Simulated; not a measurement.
**What SrZrO3 (model cell, started as cubic perovskite with Zr in the octahedra) distorts into**

Wanted: the energy along a soft mode of SrZrO3 (model cell, started as cubic perovskite with Zr in the octahedra) and the structure at the end.

Calculated with an electronic-structure code; DFT PBEsol, scalar-relativistic, plane waves, PAW; PAW set soft_1.

The structure was built from a prototype and need not be the compound's stable phase.

## (1) The starting structure

It takes space group Pm-3m (No. 221, cubic). Conventional cell: a = 4.130 Å, b = 4.130 Å, c = 4.130 Å, α = 90.00°, β = 90.00°, γ = 90.00°. Nearest to Sr lie 12 O at 2.92 Å. Zr has 6 O at 2.06 Å nearest. Nearest to O lie 2 Zr at 2.06 Å and 4 Sr at 2.92 Å. Farther neighbours and most contacts between anions are not listed.

## (2) The dispersion

The cell comes from relaxations at this level that are not shown. Stability and thermal properties need the whole zone. Linear response on a 4×4×4 q mesh gives force constants as far as a supercell of that size would, and the tensors from the zone-centre run are typed in so that the long-range dipole term is interpolated apart.

input.yaml

```yaml
crystal:
  lattice:
    - [4.1298466918, 0.0, 0.0]
    - [0.0, 4.1298466918, 0.0]
    - [0.0, 0.0, 4.1298466918]
  atoms:
    - { symbol: Sr, position: [0.0, 0.0, 0.0] }
    - { symbol: Zr, position: [0.5, 0.5, 0.5] }
    - { symbol: O, position: [0.5, 0.5, 0.0] }
    - { symbol: O, position: [0.5, 0.0, 0.5] }
    - { symbol: O, position: [0.0, 0.5, 0.5] }
kpoints:
  mp_grid: { grid: [8, 8, 8] }
hamiltonian:
  xc: pbesol
  pseudopotentials: { kind: paw, paw: { folder: soft_1 }, xc_functional: pbe }
scf:
  occupations: { method: fixed }
output:
  eigenvalues: true
phonons:
  method: dfpt
  qmesh: [4, 4, 4]
  temperatures: { t_max: 1000, t_step: 50 }
  qpath:
    path:
      - [[0.0, 0.0, 0.0], [0.0, 0.5, 0.0], [0.5, 0.5, 0.0], [0.0, 0.0, 0.0], [0.5, 0.5, 0.5], [0.0, 0.5, 0.0]]
      - [[0.5, 0.5, 0.5], [0.5, 0.5, 0.0]]
    npoints: 10
  non_analytic_term:
    high_frequency_dielectric_tensor: [[4.6311, 0.0, 0.0], [0.0, 4.6311, 0.0], [0.0, 0.0, 4.6311]]
    born_effective_charges:
      - { species: Sr, tensor: [[2.5774, 0.0, 0.0], [0.0, 2.5774, 0.0], [0.0, 0.0, 2.5774]] }
      - { species: Zr, tensor: [[6.0041, 0.0, 0.0], [0.0, 6.0041, 0.0], [0.0, 0.0, 6.0041]] }
      - { species: O, tensor: [[-1.8583, 0.0, 0.0], [0.0, -1.8583, 0.0], [0.0, 0.0, -4.8648]] }
      - { species: O, tensor: [[-1.8583, 0.0, 0.0], [0.0, -4.8648, 0.0], [0.0, 0.0, -1.8583]] }
      - { species: O, tensor: [[-4.8648, 0.0, 0.0], [0.0, -1.8583, 0.0], [0.0, 0.0, -1.8583]] }
    source: "zone-centre run at this cell"
```

Launch:

```console
> dft run input.yaml --threads 4 --pin off --max-ram 16384MiB --backend cpu --events-out ev --progress --plain --runs-dir out
```

Numbers of over 12 decimals in the logs are rounded to 6 here.

The log of the run:

```text
Engine: dft, aarch64-unknown-linux-gnu
Pseudopotentials: kind: paw
Pseudopotential: Sr, paw, valence charge 10, recommended cutoff 420 eV (normal), soft_1/Sr.paw
Pseudopotential: Zr, paw, valence charge 12, recommended cutoff 420 eV (normal), soft_1/Zr.paw
Pseudopotential: O, paw, valence charge 6, recommended cutoff 420 eV (normal), soft_1/O.paw
Functional definition: PBEsol
  exchange = pbesol_x
  correlation = pbesol_c
Crystal: 5 atoms, lattice volume = 70.437 Å³
Basis set: ecut = 420 eV, 1357 PW (Γ), exchange–correlation on 60×60×60 points (8 copies of the dense FFT grid, shifted against one another)
Bands: 25, of which v1, the nominal top of the filled ones, is band 20 counted from 1 (19 counted from 0)
Symmetry: 48 space group operations
k-points: 35 of 512
Non-local potential: Sr, projectors of the file, l = 0: 3, l = 1: 2, l = 2: 2
Non-local potential: Zr, projectors of the file, l = 0: 3, l = 1: 2, l = 2: 2, l = 3: 1
Non-local potential: O, projectors of the file, l = 0: 2, l = 1: 2, l = 2: 1
PAW form: soft (Blöchl's): semilocal exchange-correlation on the pseudo side does not see the compensation charge
PAW frozen core: Sr, regenerated for the run's functional, and the local potential with it (the file was generated under x = pbe(κ = 0.804, μ = 0.219515), c = pbe(β = 0.066725))
PAW frozen core: Zr, regenerated for the run's functional, and the local potential with it (the file was generated under x = pbe(κ = 0.804, μ = 0.219515), c = pbe(β = 0.066725))
PAW frozen core: O, regenerated for the run's functional, and the local potential with it (the file was generated under x = pbe(κ = 0.804, μ = 0.219515), c = pbe(β = 0.066725))
PAW one-centre angular grid: Sr, 110 points (default); XC on 64 Gauss nodes
PAW one-centre angular grid: Zr, 590 points (default); XC on 64 Gauss nodes
PAW one-centre angular grid: O, 110 points (default); XC on 64 Gauss nodes
Initial density: superposition of atomic densities (chi_scale 0.1, normalization cell, long waves kept (reshape's long-wave potential 0.00 eV rms))
Initial wavefunctions: pseudopotential atomic-orbital guess
Functional: x = pbesol(κ = 0.804, μ = 0.123457), c = pbesol(β = 0.046)
SCF iter   1: F=—  HF=-9312.569570 eV  |F-HF|=—  |Δ(HF+E_count)|=         —  Δρ=5.72e-2  dr2=1.54e0  ethr=3.10e-3  ⟨swp⟩=5.6  Hψ=4092  notcnv=0  defer=76
preconditioner: auto → Resta (q_TF=auto, 2.483 Å⁻¹)  ε∞=3.7  [insulator: Δε(μ)=2.670 eV  Ē_g=16.218 eV  n_scr=18 (ndim 8)  ℏωp=26.5 eV  f_vac=0.000  ε∞_Penn≈3.7]
SCF iter   2: F=—  HF=-9312.370894 eV  |F-HF|=—  |Δ(HF+E_count)|=   1.99e-1  Δρ=2.55e-2  dr2=4.20e-1  ethr=3.10e-3  ⟨swp⟩=3.1  Hψ=1828  notcnv=0  defer=84
SCF iter   3: F=—  HF=-9312.351373 eV  |F-HF|=—  |Δ(HF+E_count)|=   1.95e-2  Δρ=1.37e-2  dr2=8.99e-2  ethr=1.05e-3  ⟨swp⟩=2.5  Hψ=1440  notcnv=0  defer=91
SCF iter   4: F=—  HF=-9312.357301 eV  |F-HF|=—  |Δ(HF+E_count)|=   5.93e-3  Δρ=2.67e-3  dr2=3.30e-3  ethr=2.25e-4  ⟨swp⟩=2.6  Hψ=1594  notcnv=0  defer=95
SCF iter   5: F=—  HF=-9312.359463 eV  |F-HF|=—  |Δ(HF+E_count)|=   2.16e-3  Δρ=2.93e-4  dr2=5.13e-5  ethr=8.25e-6  ⟨swp⟩=2.5  Hψ=1611  notcnv=0  defer=97
SCF iter   6: F=—  HF=-9312.359524 eV  |F-HF|=—  |Δ(HF+E_count)|=   6.04e-5  Δρ=7.41e-5  dr2=5.62e-6  ethr=1.28e-7  ⟨swp⟩=2.2  Hψ=1498  notcnv=0  defer=91
SCF iter   7: F=—  HF=-9312.359529 eV  |F-HF|=—  |Δ(HF+E_count)|=   5.62e-6  Δρ=1.77e-5  dr2=2.63e-7  ethr=1.41e-8  ⟨swp⟩=2.2  Hψ=1342  notcnv=0  defer=82
SCF iter   8: F=—  HF=-9312.359530 eV  |F-HF|=—  |Δ(HF+E_count)|=   5.54e-7  Δρ=2.40e-6  dr2=2.84e-9  ethr=6.58e-10  ⟨swp⟩=2.2  Hψ=1428  notcnv=0  defer=68
SCF iter   9: F=—  HF=-9312.359530 eV  |F-HF|=—  |Δ(HF+E_count)|=   2.72e-9  Δρ=4.13e-7  dr2=1.05e-10  ethr=7.09e-12  ⟨swp⟩=2.3  Hψ=1555  notcnv=0  defer=68
SCF iter  10: F=-9312.359530 eV  HF=-9312.359530 eV  |F-HF|=1.82e-12  |Δ(HF+E_count)|=  3.09e-11  Δρ=5.50e-8  dr2=1.35e-12  ethr=1.00e-12  ⟨swp⟩=15.5  Hψ=6608  notcnv=0
SCF 1 converged in 10 iterations: F = -9312.359530 eV  dr2 = 1.35e-12
  greatest PAW one-centre occupation: 0.997 electrons in one spin orbital (limit 2), on the Zr atom at site 1 (counted from 0), in its partial waves of l = 0
NSCF: frozen V_eff on 35 k-points
NSCF: frozen V_eff on 125 k-points
DFPT response loops at q = (0, 0, 0) (fractional): preconditioner auto → none (the input reference at scf.mixing.eps_inf says where Resta's filter doesn't serve); β = 0.50; Broyden in place of MSR1
NSCF: frozen V_eff on 400 k-points
DFPT response loops at q = (0, 0, 0.25) (fractional): preconditioner auto → Resta (q_TF=auto, 2.483 Å⁻¹)  ε∞=4.3 (no band partly filled); β = 1.00, the filter's whole step (`scf.mixing.beta` (0.50) is not read by the response loops at its default; to damp them type it under 1.00, their step now; it binds the ground state too); Broyden in place of MSR1
NSCF: frozen V_eff on 250 k-points
DFPT response loops at q = (0, 0, -0.5) (fractional): mixed as the last ones told, above
NSCF: frozen V_eff on 640 k-points
DFPT response loops at q = (0, 0.25, 0.25) (fractional): mixed as the last ones told, above
NSCF: frozen V_eff on 400 k-points
DFPT response loops at q = (0, 0.25, -0.5) (fractional): mixed as the last ones told, above
NSCF: frozen V_eff on 250 k-points
DFPT response loops at q = (0, -0.5, -0.5) (fractional): mixed as the last ones told, above
NSCF: frozen V_eff on 1024 k-points
DFPT response loops at q = (0.25, 0.25, 0.25) (fractional): preconditioner auto → none (the input reference at scf.mixing.eps_inf says where Resta's filter doesn't serve); β = 0.50; Broyden in place of MSR1
NSCF: frozen V_eff on 640 k-points
DFPT response loops at q = (0.25, 0.25, -0.5) (fractional): preconditioner auto → Resta (q_TF=auto, 2.483 Å⁻¹)  ε∞=4.3 (no band partly filled); β = 1.00, the filter's whole step (`scf.mixing.beta` (0.50) is not read by the response loops at its default; to damp them type it under 1.00, their step now; it binds the ground state too); Broyden in place of MSR1
NSCF: frozen V_eff on 400 k-points
DFPT response loops at q = (0.25, -0.5, -0.5) (fractional): mixed as the last ones told, above
NSCF: frozen V_eff on 250 k-points
DFPT response loops at q = (-0.5, -0.5, -0.5) (fractional): preconditioner auto → none (the input reference at scf.mixing.eps_inf says where Resta's filter doesn't serve); β = 0.50; Broyden in place of MSR1
SCF converged after 10 iterations
Free energy (F): -9312.359530 eV
Harris-Foulkes:  -9312.359530 eV  (|F-HF|=1.82e-12)
Internal energy: -9312.359530 eV  (E = F + TS)
E sigma→0 (E₀):  -9312.359530 eV
Fermi energy:    9.033473 eV
--- Per-component energies (eV) ---
  E_band       = -169.887649
  E_kinetic    = 1056.531374
  E_local      = -2266.153362  (includes V_loc(G=0)·N_el)
  E_nonlocal   = 465.341637
  E_hartree    = 727.745161
  E_xc         = -542.580185
  E_vxc        = -613.924485  (∫ρ·V_xc dr)
  E_paw        = -6019.765130  (= ΣΔE_a)
  E_vpaw       = -267.175417  (= ΣTr[D̂ρ^β])
  E_aug_tail   = 0.002301  (compensation charges beyond the density's cutoff)
  E_ewald      = -2733.887259
  E_core_change = 0.405933  (= ΣΔE_core)
  E_smearing   = -0.000000  (= −TS)
  E_closure    = 0.000000  (closes the sum)
  Σ components = -9312.359530   (vs F -9312.359530, Δ=0.00e0)
--- Band table (eV; the first three rows and the last of 35) ---
  k-point 0: bands = [... 16 lower, 8.0039, 8.7720, 8.7720, 8.7720, 12.3463, 12.3463, 12.3463, 13.5476, ... 1 higher]
  k-point 1: bands = [... 16 lower, 7.8931, 8.2608, 8.7316, 8.7316, 12.4022, 12.7166, 12.7166, 13.8837, ... 1 higher]
  k-point 2: bands = [... 16 lower, 7.5184, 7.6487, 8.6749, 8.6749, 12.5489, 13.5882, 13.5882, 14.5580, ... 1 higher]
  k-point 34: bands = [... 16 lower, 5.5257, 9.0335, 9.0335, 9.0335, 15.1527, 15.1527, 15.1527, 16.4013, ... 1 higher]
--- Phonons (Γ-DFPT): 4 representative perturbations + reference (Σ response iterations 12) ---
  ASR residual: 1.432e-4 → 0.000e0 eV/Å²; symmetrization residual: 3.539e-6 eV/Å²
  ASR residual per site (eV/Å²): 1.43e-4 9.54e-5 8.52e-6 8.52e-6 8.52e-6
  Γ frequencies (cm⁻¹): -85.23 -85.23 -85.23 0.00 0.00 0.00 88.16 88.16 88.16 191.57 191.57 191.57 565.36 565.36 565.36
--- Phonons (arbitrary-q DFPT): 10 irreducible q on the 4×4×4 mesh ---
  q = [0.0000, 0.0000, 0.0000] (star 1, of the zone-centre solve; hermiticity 4.30e-7, symmetrization 1.31e-13): -85.23 -85.23 -85.23 0.00 0.00 0.00 88.16 88.16 88.16 191.57 191.57 191.57 565.36 565.36 565.36
  q = [0.0000, 0.0000, 0.2500] (star 6, 9 solved perturbations in 1560 linear systems a pass and spin channel, the states on 200 of 512 k-point pairs; hermiticity 2.25e-7, symmetrization 3.14e-14): -52.56 -52.56 48.22 48.22 112.58 122.35 146.43 146.43 171.10 197.92 197.92 373.92 561.50 561.50 771.99
  q = [0.0000, 0.0000, -0.5000] (star 3, 9 solved perturbations in 975 linear systems a pass and spin channel, the states on 125 of 512 k-point pairs; hermiticity 1.99e-7, symmetrization 3.16e-14): 30.71 30.71 56.56 56.56 138.10 146.28 162.51 162.51 209.82 226.49 226.49 407.61 557.25 557.25 779.25
  q = [0.0000, 0.2500, 0.2500] (star 12, 9 solved perturbations in 2460 linear systems a pass and spin channel, the states on 320 of 512 k-point pairs; hermiticity 2.69e-7, symmetrization 1.94e-14): -87.77 -39.38 10.00 72.88 108.41 138.79 160.29 175.50 199.61 245.05 283.61 374.70 557.71 594.31 792.99
  q = [0.0000, 0.2500, -0.5000] (star 12, 15 solved perturbations on 200 of 512 k-point pairs; hermiticity 2.01e-7, symmetrization 9.04e-15): -106.77 -8.90 31.55 46.87 121.82 149.25 184.78 188.00 226.26 288.84 308.04 396.36 553.53 599.05 803.87
  q = [0.0000, -0.5000, -0.5000] (star 3, 9 solved perturbations in 975 linear systems a pass and spin channel, the states on 125 of 512 k-point pairs; hermiticity 1.91e-7, symmetrization 1.89e-14): -171.50 -53.70 -53.70 58.62 135.82 179.97 179.97 226.07 226.07 356.69 356.69 372.49 549.43 612.54 821.64
  q = [0.2500, 0.2500, 0.2500] (star 8, 4 solved perturbations in 1376 linear systems a pass and spin channel, the states on 512 of 512 k-point pairs; hermiticity 2.02e-7, symmetrization 4.08e-14): -97.77 -73.10 -73.10 54.03 54.03 72.18 224.62 235.12 235.12 294.82 294.82 371.70 589.79 589.79 811.82
  q = [0.2500, 0.2500, -0.5000] (star 12, 9 solved perturbations in 2460 linear systems a pass and spin channel, the states on 320 of 512 k-point pairs; hermiticity 1.87e-7, symmetrization 4.49e-14): -125.11 -90.98 -69.31 44.51 46.26 75.33 227.75 244.50 293.73 313.06 314.71 385.35 585.17 599.11 823.36
  q = [0.2500, -0.5000, -0.5000] (star 6, 9 solved perturbations in 1560 linear systems a pass and spin channel, the states on 200 of 512 k-point pairs; hermiticity 1.69e-7, symmetrization 6.84e-15): -177.15 -112.74 -112.74 56.65 56.65 58.90 241.33 293.71 293.71 353.15 353.15 362.42 586.18 607.27 837.78
  q = [-0.5000, -0.5000, -0.5000] (star 1, 4 solved perturbations in 350 linear systems a pass and spin channel, the states on 125 of 512 k-point pairs; hermiticity 8.18e-8, symmetrization 3.48e-14): -182.74 -182.74 -182.74 55.62 55.62 55.62 317.63 317.63 317.63 351.93 351.93 351.93 601.90 601.90 850.54
  sum rule: each row above includes the acoustic sum rule's correction from the zone centre's row sums; it moved no ω² by more than (0.67 cm⁻¹)²
  mesh force constants: q→R imaginary residual 1.35e-18; ASR residual 1.432e-4 → 0.000e0 eV/Å²; symmetrization residual 2.132e-14 eV/Å²
  interpolated dispersion: 63 rows × 15 modes
  density of states and harmonic sums: on the 16×16×16 q-mesh, interpolated from the force constants of a 4×4×4 supercell (with the dipole–dipole term of supplied tensors)
  largest difference from the sums on the solved wave vectors: F 2.67e-3 eV, S 1.34e-5 and C_V 9.10e-6 eV/K
  zero-point energy: 0.238334 eV/cell   skipped modes (ω ≤ 0): 386, of them read as no rigid motion or as one in doubt: 383 (2.330e0 modes/cell left out, lowest -182.74 cm⁻¹)   left out of the sums: 1.55e-1 of the cell's modes: C_V's classical limit lies that fraction below 3 k_B per atom; for a crystal, a wire or a layer, F and S can be off by more, and a phonons.interpolated_qmesh denser along its periods is the remedy for the sampling
```

Wall time 12 min (4 threads of Arm Neoverse V1, shared host); peak memory 2.2 GiB; 45 min of CPU time.

Numbers from this step:

* gap on the k-mesh: 3.313 eV
* volume per atom: 14.09 Å³
* sum-rule residual before enforcement: 1.43e-4 eV/Å²
* lowest frequency on the path: -182.7 cm⁻¹
* point group: m-3m
* highest frequency on the path or at a solved wavevector: 850.5 cm⁻¹
* highest optical mode at the zone centre (no LO-TO term): 565.4 cm⁻¹
* lowest optical zone-centre mode: -85.23 cm⁻¹
* lowest mode on the q mesh (acoustic modes at Γ apart): -182.7 cm⁻¹

Frequencies (cm⁻¹) solved at each irreducible wavevector; negative means imaginary. Frequencies by wavevector, by row:

| q in reciprocal lattice units | star | mode 1 | mode 2 | mode 3 | mode 4 | mode 13 | mode 14 | mode 15 |
| --- | --- | --- | --- | --- | --- | --- | --- | --- |
| 0 0 0 | 1 | -85.2 | -85.2 | -85.2 | 0 | 565.4 | 565.4 | 565.4 |
| 0 0 0.25 | 6 | -52.6 | -52.6 | 48.2 | 48.2 | 561.5 | 561.5 | 772 |
| 0 0 -0.5 | 3 | 30.7 | 30.7 | 56.6 | 56.6 | 557.2 | 557.2 | 779.2 |
| 0 0.25 0.25 | 12 | -87.8 | -39.4 | 10 | 72.9 | 557.7 | 594.3 | 793 |
| 0 0.25 -0.5 | 12 | -106.8 | -8.9 | 31.6 | 46.9 | 553.5 | 599 | 803.9 |
| 0 -0.5 -0.5 | 3 | -171.5 | -53.7 | -53.7 | 58.6 | 549.4 | 612.5 | 821.6 |
| 0.25 0.25 0.25 | 8 | -97.8 | -73.1 | -73.1 | 54 | 589.8 | 589.8 | 811.8 |
| 0.25 0.25 -0.5 | 12 | -125.1 | -91 | -69.3 | 44.5 | 585.2 | 599.1 | 823.4 |
| 0.25 -0.5 -0.5 | 6 | -177.2 | -112.7 | -112.7 | 56.6 | 586.2 | 607.3 | 837.8 |
| -0.5 -0.5 -0.5 | 1 | -182.7 | -182.7 | -182.7 | 55.6 | 601.9 | 601.9 | 850.5 |

Interpolated from a 4×4×4 q mesh, with the LO-TO term (at Γ the limit along the path; where Γ stands inside the path, tables give the limit on arrival). The phonon branches at the labelled points (cm⁻¹):

| point | branch 1 | branch 2 | branch 3 | branch 4 | branch 12 | branch 13 | branch 14 | branch 15 |
| --- | --- | --- | --- | --- | --- | --- | --- | --- |
| Γ | -85 | -85 | 0 | 0 | 343 | 565 | 565 | 760 |
| halfway | -53 | -53 | 48 | 48 | 374 | 562 | 562 | 772 |
| X | 31 | 31 | 57 | 57 | 408 | 557 | 557 | 779 |
| halfway | -107 | -9 | 32 | 47 | 396 | 554 | 599 | 804 |
| M | -172 | -54 | -54 | 59 | 372 | 549 | 612 | 822 |
| halfway | -88 | -39 | 10 | 73 | 375 | 558 | 594 | 793 |
| Γ | -85 | -85 | 0 | 0 | 343 | 565 | 565 | 760 |
| halfway | -98 | -73 | -73 | 54 | 372 | 590 | 590 | 812 |
| R | -183 | -183 | -183 | 56 | 352 | 602 | 602 | 850 |
| halfway | -125 | -91 | -69 | 44 | 385 | 585 | 599 | 823 |
| X | 31 | 31 | 57 | 57 | 408 | 557 | 557 | 779 |
| jump to R | -183 | -183 | -183 | 56 | 352 | 602 | 602 | 850 |
| halfway | -177 | -113 | -113 | 57 | 362 | 586 | 607 | 838 |
| M | -172 | -54 | -54 | 59 | 372 | 549 | 612 | 822 |

Symmetry leaves 10 wavevectors to solve. The lowest mode among them, the acoustic zeros apart, lies at q = (-0.5, -0.5, -0.5) and is imaginary, 182.7i cm⁻¹, so the energy falls along it.

## (3) The mode frozen in, largest atomic shift 0 Å

The mode followed lies at q = (-0.5, -0.5, -0.5) with frequency 182.7i cm⁻¹ and is 3-fold degenerate, the softest among the wavevectors solved. At small amplitude the distorted cell has space group no. 74 by a symmetry search on the positions. The undistorted cell that holds it gives the zero of energy on the same k mesh.

System of this step: SrZrO3 (model cell, started as cubic perovskite with Zr in the octahedra). It takes space group Pm-3m (No. 221, cubic). Conventional cell: a = 4.130 Å, b = 4.130 Å, c = 4.130 Å, α = 90.00°, β = 90.00°, γ = 90.00°. Nearest to Sr lie 12 O at 2.92 Å. Nearest to Zr lie 6 O at 2.06 Å. Nearest to O lie 2 Zr at 2.06 Å and 4 Sr at 2.92 Å. Farther neighbours and most contacts between anions are not listed.

input.yaml

```yaml
crystal:
  lattice:
    - [4.1298466918, 4.1298466918, 0.0]
    - [4.1298466918, 0.0, 4.1298466918]
    - [4.1298466918, 0.0, -4.1298466918]
  atoms:
    - { symbol: Sr, position: [0.0, 0.5, 0.5] }
    - { symbol: Sr, position: [0.0, 0.0, 1.0] }
    - { symbol: Zr, position: [0.5, 0.25, 0.75] }
    - { symbol: Zr, position: [0.5, 0.75, 0.25] }
    - { symbol: O, position: [0.5, 0.5, 0.5] }
    - { symbol: O, position: [0.5, 0.0, 0.0] }
    - { symbol: O, position: [0.0, 0.5, 0.0] }
    - { symbol: O, position: [0.0, 0.0, 0.5] }
    - { symbol: O, position: [0.5, 0.5, 0.0] }
    - { symbol: O, position: [0.5, 0.0, 0.5] }
kpoints:
  mp_grid: { grid: [6, 6, 6] }
hamiltonian:
  xc: pbesol
  pseudopotentials: { kind: paw, paw: { folder: soft_1 }, xc_functional: pbe }
scf:
  occupations: { method: gaussian, width: 0.02 }
output:
  forces: true
  stress: true
  eigenvalues: true
```

The log of the run:

```text
[...]
Crystal: 10 atoms, lattice volume = 140.874 Å³
Basis set: ecut = 420 eV, 2733 PW (Γ), exchange–correlation on 80×80×80 points (8 copies of the dense FFT grid, shifted against one another)
Bands: 50, of which v1, the nominal top of the filled ones, is band 40 counted from 1 (39 counted from 0)
Symmetry: 96 space group operations
[...]
k-points: 16 of 216
[...]
k-point 0: bands = [... 36 lower, 8.7720, 9.0335, 9.0335, 9.0335, 12.3464, 12.3464, 12.3464, 13.5477, ... 5 higher]
  k-point 1: bands = [... 36 lower, 8.5288, 8.8660, 8.8660, 8.9566, 12.6645, 12.6951, 12.6951, 13.9869, ... 5 higher]
  k-point 2: bands = [... 36 lower, 8.2401, 8.5041, 8.5041, 8.7529, 13.4070, 13.4070, 13.4799, 14.8630, ... 5 higher]
  k-point 15: bands = [... 36 lower, 8.0976, 8.3773, 8.5116, 8.7628, 13.3572, 14.4383, 14.9491, 14.9663, ... 5 higher]
[key lines of the parts left out:]
SCF converged after 8 iterations
Free energy (F): -18624.719160 eV
Fermi energy:    10.689932 eV
P = ⅓ Tr σ = 0.0050 GPa (0.050 kbar)
```

Run time: 2.3 s. Hardware: 4 threads; peak memory 0.51 GiB; 8.2 s of CPU time.

Numbers from this step:

```yaml
pressure: 0.005029 GPa
energy_from_the_undistorted_cell: 0 meV/atom
```

At this level the gap is 3.31 eV on the k-mesh of the self-consistent run, which can miss the band edges.

[end of part 1 of 3]

[Logs are printed without paths, hosts, clocks, repeated set-up lines and the standing remarks that a program may print on its own settings, such as how far it seeks lower states.]

[Hosts, paths, dates, database ids (printed as entryN), source tags and the programs' standing remarks are cut or masked in the printed files.]
